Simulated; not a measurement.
# From LDA to G0W0: GeSO (1T monolayer (Janus)), part 2 of 2

How far does one-shot GW move the LDA gap of GeSO (1T monolayer (Janus))?

LDA, then G0W0 on it, plane waves, PAW. Known limits of the many-body steps: not at the basis limit; coarse mesh for a sheet; no spin-orbit coupling.

So far. Step 3 (The LDA band structure): The gap is direct, at Γ.

## (4) One-shot GW

G0W0 replaces the xc potential by the self-energy, built once from these orbitals. Only a window of levels is corrected, while the sums run over the empty bands that the input names. This step takes PAW set soft_1 files.

This step: G0W0 on LDA, plane waves, PAW; PAW set soft_1.

The input, input.yaml:

```yaml
crystal:
  lattice:
    - [3.1242280959, 0.0, 0.0]
    - [-1.5621140479, 2.7056608982, 0.0]
    - [0.0, 0.0, 27.9]
  atoms:
    - { symbol: Ge, position: [0.0, 0.0, 0.5092491062] }
    - { symbol: O, position: [0.3333333333, 0.6666666667, 0.5417298871] }
    - { symbol: S, position: [0.6666666667, 0.3333333333, 0.4582701129] }
  periodic: [true, true, false]
kpoints:
  mp_grid: { grid: [6, 6, 1] }
hamiltonian:
  xc: lda
  pseudopotentials: { kind: paw, paw: { folder: soft_1 }, xc_functional: pbe }
scf:
  occupations: { method: fixed }
  convergence: { dr2_threshold: 1.0e-10 }
gw:
  n_empty_bands: 457
  ecut_chi: 90.0
  qp_bands: [v2, c2]
  qp_kpoints: band_edges
  screening: { model: contour_deformation }
```

Command:

```bash
dft run input.yaml --threads 4 --pin off --max-ram 17510MiB --backend cpu --events-out ev --progress --plain --runs-dir out
```

Numbers of over 12 decimals in the logs are rounded to 6 here.

The log of the run:

```text
[...]
Crystal: 3 atoms, lattice volume = 235.842 Å³
Basis set: ecut = 420 eV, 4569 PW (Γ)
Bands: 17, of which v1, the nominal top of the filled ones, is band 13 counted from 1 (12 counted from 0)
Symmetry: 6 space group operations
[...]
k-points: 7 of 36 (time reversal used)
[...]
SCF iter   1: F=—  HF=-5641.154693 eV  |F-HF|=—  |Δ(HF+E_count)|=         —  Δρ=4.61e-2  dr2=5.14e0  ethr=3.10e-3  ⟨swp⟩=8.0  Hψ=749  notcnv=0  defer=13
[...]
SCF iter  12: F=-5639.820503 eV  HF=-5639.820503 eV  |F-HF|=6.28e-11  |Δ(HF+E_count)|=  1.47e-10  Δρ=1.34e-7  dr2=5.35e-11  ethr=1.00e-12  ⟨swp⟩=17.7  Hψ=933  notcnv=0
SCF 1 converged in 12 iterations: F = -5639.820503 eV  dr2 = 5.35e-11
[...]
G₀W₀ screening: q 1/7
[... further progress lines ...]
SCF converged after 12 iterations
Free energy (F): -5639.820503 eV
[...]
Internal energy: -5639.820503 eV  (E = F + TS)
E sigma→0 (E₀):  -5639.820503 eV
Fermi energy:    -6.071239 eV
[...]
--- Band table (eV; the first three rows and the last of 7) ---
  k-point 0: bands = [... 9 lower, -9.7934, -8.5480, -6.0712, -6.0712, -5.6180, -1.0382 (-1.0385°), -0.7075, 0.0095]
  k-point 1: bands = [... 9 lower, -10.1640, -8.3856, -8.1341, -6.4660, -4.5145, -1.6119 (-1.6119°), -0.3689, 0.5802]
  k-point 2: bands = [... 9 lower, -10.8220, -9.8896, -8.1123, -7.0513, -4.5910, -1.6206, 0.0154, 1.5342]
  k-point 6: bands = [... 9 lower, -11.8518, -11.4267, -8.4780, -7.8250, -3.7688, -0.6089, 0.6932, 1.5659]
  ° read free of the cell's end (the report's vacuum.weakly_bound_levels)
--- G₀W₀: contour deformation, 8 samples at zero and on the imaginary axis and 3 off it, 36 q-points, 457 empty bands' worth ---
  eigenvalues of the whole cell's RPA ε∞ on this k-mesh (on a slab, of 1 + 4πα/V) = 1.1324, 4.0341, 4.0341; static W/v taken at q = 0 is 0.475958
  gw.qp_kpoints: band_edges: 5 of 7 stored k-points solved, in 1 pass; an edge of the gap read off the rows below is read off those points alone
    valence top: of the k-points left out ik 4 came nearest to being solved in a further pass, in band 13 (counted from 1, as in the quasiparticle table): it holds the edge there only if its correction is more favourable than any solved in that band by at least 1.459 eV; those differ by 0.042 eV
    conduction bottom: of the k-points left out ik 5 came nearest to being solved in a further pass, in band 14 (counted from 1, as in the quasiparticle table): it holds the edge there only if its correction is more favourable than any solved in that band by at least 1.419 eV; those differ by 0.209 eV
  `?` marks the rows in doubt; gw_qp.tsv's column doubts and the gw_qp event give each row's grounds
    ik  band        ε_KS         Σx   Σc(E_QP)       V_xc       Z   E_QP_lin       E_QP  E_QP is
     0    12     -6.0712   -19.1742     1.8287   -17.0565  0.6028    -6.4185    -6.3602  root ?
     0    13     -6.0712   -19.1742     1.8287   -17.0565  0.6028    -6.4185    -6.3602  root ?
     0    14     -5.6180   -11.0502    -3.1763   -15.4011  0.6255    -4.8692    -4.4433  root ?
     0    15     -1.0382    -7.5559    -3.9353   -11.9131  0.6536    -0.3924    -0.6163  root ?
     1    12     -8.1341   -21.2912     3.2910   -17.7161  0.5773    -8.4675    -8.4182  root ?
     1    13     -6.4660   -19.4455     2.0087   -17.1505  0.6003    -6.8054    -6.7522  root
     1    14     -4.5145   -12.4633    -3.4275   -17.1673  0.6131    -3.6114    -3.2381  root ?
     1    15     -1.6119    -8.9236    -4.1133   -14.2202  0.6273    -0.8101    -0.4285  root ?
     2    12     -8.1123   -22.3997     3.9683   -18.1115  0.5803    -8.5034    -8.4322  root ?
     2    13     -7.0513   -19.9475     2.3385   -17.3192  0.5946    -7.3957    -7.3411  root ?
     2    14     -4.5910   -12.2300    -3.4716   -16.9944  0.6104    -3.6714    -3.2982  root ?
     2    15     -1.6206    -9.1610    -4.1730   -14.5427  0.6234    -0.7787    -0.4119  root ?
     3    12     -8.0849   -21.1334     3.4654   -17.3293  0.5844    -8.5121    -8.4236  root ?
     3    13     -7.2880   -20.1441     2.4729   -17.3783  0.5914    -7.6375    -7.5810  root ?
     3    14     -5.3738   -12.0009    -3.1497   -16.4149  0.6151    -4.4914    -4.1095  root ?
     3    15     -1.2446    -8.7769    -4.2911   -14.2709  0.6244    -0.4209    -0.0417  root ?
     6    12     -8.4780   -23.2534     4.5229   -18.4228  0.5735    -8.8486    -8.7857  root ?
     6    13     -7.8250   -20.2471     2.7888   -17.1305  0.5904    -8.2331    -8.1529  root ?
     6    14     -3.7688   -12.9227    -3.7629   -18.0696  0.5991    -2.7301    -2.3849  root ?
     6    15     -0.6089    -9.0081    -4.1828   -14.4090  0.6384     0.2575     0.6093  root ?
```

Elapsed: 3.6 min, on 4 threads of Arm Neoverse V1, shared host; peak memory 3.7 GiB; 14 min of CPU time.

This step gave:

* bands summed: 470
* plane waves in the screening matrix: 493
* q-points in the mesh: 36
* G0W0 gap on the mesh: 1.917 eV
* k of the valence top: 0, 0, 0
* k of the conduction bottom: 0, 0, 0
* starting gap on the mesh: 0.4532 eV
* Z at the valence top: 0.6028
* Z at the conduction bottom: 0.6255
* least direct G0W0 gap on the computed points: 1.917 eV

The gap on the mesh goes from 0.45 eV to 1.92 eV, a correction of +1.46 eV. The program marks an edge row as in doubt. Between the two edge states, bare exchange in place of the xc potential would open the gap by 6.47 eV, and correlation takes back 5.00 eV.

Limits: finite bands, cutoff and mesh; coarse mesh for a sheet; no spin-orbit coupling. v1 is the top filled band, c1 the lowest empty one. Levels before and after the correction, in eV, zero at the valence-band top of each column:

```csv
,conduction bottom,valence top
Kohn-Sham,0.45,0.00
G0W0,1.92,0.00
```

```csv
,level,occupation,energy (eV)
Kohn-Sham,Γ v2-v1,2,0.000
Kohn-Sham,Γ c1,0,0.453
Kohn-Sham,Γ c2,0,5.033
G0W0,Γ v2-v1,2,0.000
G0W0,Γ c1,0,1.917
G0W0,Γ c2,0,5.744
```

How the two edges are built up, in eV (the quasiparticle level is the starting level plus Σx plus Σc less Vxc):

```csv
run,edge,start,Σx,Σc,Vxc,Z,QP
G0W0,valence top,-6.07,-19.17,1.83,-17.06,0.60,-6.36
G0W0,conduction bottom,-5.62,-11.05,-3.18,-15.40,0.63,-4.44
```

## (5) Spin-orbit coupling

The many-body steps leave out spin-orbit coupling, so its effect is taken from a two-component run, with twice the bands.

This step: DFT, LDA with spin-orbit coupling, plane waves, PAW; PAW set soft_1.

The input, input.yaml:

```yaml
crystal:
  lattice:
    - [3.1242280959, 0.0, 0.0]
    - [-1.5621140479, 2.7056608982, 0.0]
    - [0.0, 0.0, 27.9]
  atoms:
    - { symbol: Ge, position: [0.0, 0.0, 0.5092491062] }
    - { symbol: O, position: [0.3333333333, 0.6666666667, 0.5417298871] }
    - { symbol: S, position: [0.6666666667, 0.3333333333, 0.4582701129] }
  periodic: [true, true, false]
kpoints:
  mp_grid: { grid: [9, 9, 1] }
  band_path:
    path:
      - [0, 0, 0]
      - [0.5, 0, 0]
      - [0.3333333333333, 0.3333333333333, 0]
      - [0, 0, 0]
    npoints: 10
hamiltonian:
  xc: lda
  pseudopotentials: { kind: paw_fr, paw: { folder: soft_1 }, xc_functional: pbe }
scf:
  occupations: { method: fermi_dirac, width: 0.02 }
  n_extra_bands: 10
magnetization:
  noncollinear: true
  spin_orbit: true
output:
  eigenvalues: true
  forces: true
  stress: true
  write_density: true
  write_potential: true
  elf: true
  volumetric_format: npy
```

The log of the run:

```text
[...]
non-collinear run that drives no moment, with spin-orbit: no starting moment large enough to seed its density (crystal.atoms[].spin), no starting occupations that ask for one, no magnetisation constraint and no magnetic field, so the semilocal B_xc is pinned to zero
Crystal: 3 atoms, lattice volume = 235.842 Å³
Basis set: ecut = 420 eV, 4569 PW (Γ)
Bands: 36, of which v1, the nominal top of the filled ones, is band 26 counted from 1 (25 counted from 0)
Symmetry: 6 space group operations + 6 with time reversal
[...]
k-points: 12 of 81 (time reversal used)
Projection manifold: j_resolved (fully-relativistic pseudo-atomic orbitals)
[...]
SCF iter   1: F=—  HF=-5641.263268 eV  |F-HF|=—  |Δ(HF+E_count)|=         —  Δρ=4.60e-2  dr2=5.11e0  dr2_m=0.00e0 (ungated)  ethr=3.10e-3  |M|=0.00e0 ∫|m|=0.00e0 μB  |m|>n=0.0e0 m-floor=0.0e0 τ_xc=0.0e0  β_m=0.30  ⟨swp⟩=16.5  Hψ=4069  notcnv=0
[...]
SCF iter  10: F=-5639.931501 eV  HF=-5639.931501 eV  |F-HF|=1.21e-8  |Δ(HF+E_count)|=   1.23e-7  Δρ=1.81e-6  dr2=1.06e-8  dr2_m=0.00e0 (ungated)  ethr=3.85e-10  |M|=0.00e0 ∫|m|=0.00e0 μB  |m|>n=0.0e0 m-floor=0.0e0 τ_xc=0.0e0  ⟨swp⟩=31.7  Hψ=5637  notcnv=0
SCF 1 converged in 10 iterations: F = -5639.931501 eV  dr2 = 1.06e-8
[...]
SCF converged after 10 iterations
Magnetization: |M| = 0.0000 μB,  M = (+0.0000, +0.0000, +0.0000) μB
Absolute magnetization: 0.0000 μB (∫|m|)
  site 0: m = (+0.0000, +0.0000, +0.0000) μB, |m| = 0.0000 μB  (R = 0.83 Å)
  site 1: m = (+0.0000, +0.0000, +0.0000) μB, |m| = 0.0000 μB  (R = 0.83 Å)
  site 2: m = (+0.0000, +0.0000, +0.0000) μB, |m| = 0.0000 μB  (R = 0.95 Å)
Free energy (F): -5639.931501 eV
[...]
Internal energy: -5639.931501 eV  (E = F + TS)
E sigma→0 (E₀):  -5639.931501 eV
Entropy (-TS):   -0.000000 eV (-0.000 meV/atom)
Fermi energy:    -5.829635 eV
[...]
--- Forces (eV/Å), atoms counted from 1 ---
  atom   1  Ge     0.00000000     0.00000000     0.00302875
  atom   2  O     -0.00000000    -0.00000000    -0.00138293
  atom   3  S      0.00000000     0.00000000    -0.00160154
  max |Σ_I F_I| component: 4.43e-5 eV/Å
--- 2D stress c σ (N/m, compression-positive) ---
        0.019763       0.000000       0.000000
        0.000000       0.019763       0.000000
        0.000000       0.000000       0.000000
  P = ½ c Tr σ = 0.0198 N/m
--- Band table (eV; the first three rows and the last of 12) ---
  k-point 0: bands = [... 22 lower, -6.1376, -6.1376, -6.0417, -6.0417, -5.6177, -5.6177, -1.0531 (-1.0534°), -1.0531 (-1.0534°), ... 6 higher]
  k-point 1: bands = [... 22 lower, -7.2681, -7.2618, -6.2838, -6.2838, -5.0196, -4.9933, -1.2018 (-1.2018°), -1.1054 (-1.1054°), ... 6 higher]
  k-point 2: bands = [... 22 lower, -8.2216, -8.2181, -6.6936, -6.6930, -4.1980, -4.1894, -1.9940, -1.8969, ... 6 higher]
  k-point 11: bands = [... 22 lower, -8.4944, -8.4747, -7.8355, -7.8347, -3.7790, -3.7703, -0.6726, -0.5662, ... 6 higher]
  ° read free of the cell's end (the report's vacuum.weakly_bound_levels)
```

Elapsed: 23 s, on 4 threads; peak memory 1 GiB.

Numbers from this step:

| Property | Result |
| --- | --- |
| filled bands | 26 |
| gap | 0.4240 eV |
| valence top at | Γ |
| conduction bottom at | Γ |
| least direct gap | 0.4240 eV |
| cell height | 27.9 Å |
| thickness between outer atoms | 2.329 Å |
| ionisation potential (top face) | 6.445 eV |
| electron affinity (top face) | 6.021 eV |

The gap stands −0.04 eV against LDA.

With spin-orbit coupling the LDA gap goes from 0.464 eV to 0.424 eV, a change of −0.040 eV, read at the same corners and edge points and on the mesh. Added to the G0W0 gap, 1.917 eV, it gives 1.877 eV.

## (6) Outcome

| Item | Value |
| --- | --- |
| LDA gap | 0.46 eV, direct |
| G0W0 gap on the mesh | 1.92 eV, from k = Γ to k = Γ |
| with the spin-orbit change | 1.88 eV |
| GW settings | 6×6×1 mesh, 457 empty bands, screening to 90 eV, PAW set soft_1 files |
| known limits | not at the basis limit; coarse mesh for a sheet |

In words: G0W0 changes the gap by +1.46 eV, from 0.45 eV to 1.92 eV on the mesh: the valence edge shifts by −0.29 eV and the conduction edge by +1.17 eV on the run's own scale; in a sheet such absolute shifts are far from their band limit. Z is 0.60 and 0.63 at the edges, low enough that weight is lost to satellites. The GW step took 3.6 min, about 55 times the 4 s of the LDA step. Bands and cutoff are finite, so the gap is not at the basis limit. The miss can reach some tenths of an eV and take either sign; the mesh is an error of its own. The mesh in the plane is coarse for a sheet; gap and any exciton binding can still move on denser ones. The program marks a band-edge row as in doubt, so the gap is less sure than its digits.

[Paths, hosts, dates, memory and timing lines, banners, echoed tables and standing remarks are left out of the program output.]

[Logs are printed without paths, hosts, clocks, repeated set-up lines and the standing remarks that a program may print on its own settings, such as how far it seeks lower states.]

[Runs of the session that timed out or met a known fault of the program may be left out.]

[Cells called generated may have been cut or substituted from an entry of the Crystallography Open Database or the Materials Project.]

[Hosts, paths, dates, database ids (printed as entryN), source tags and the programs' standing remarks are cut or masked in the printed files.]
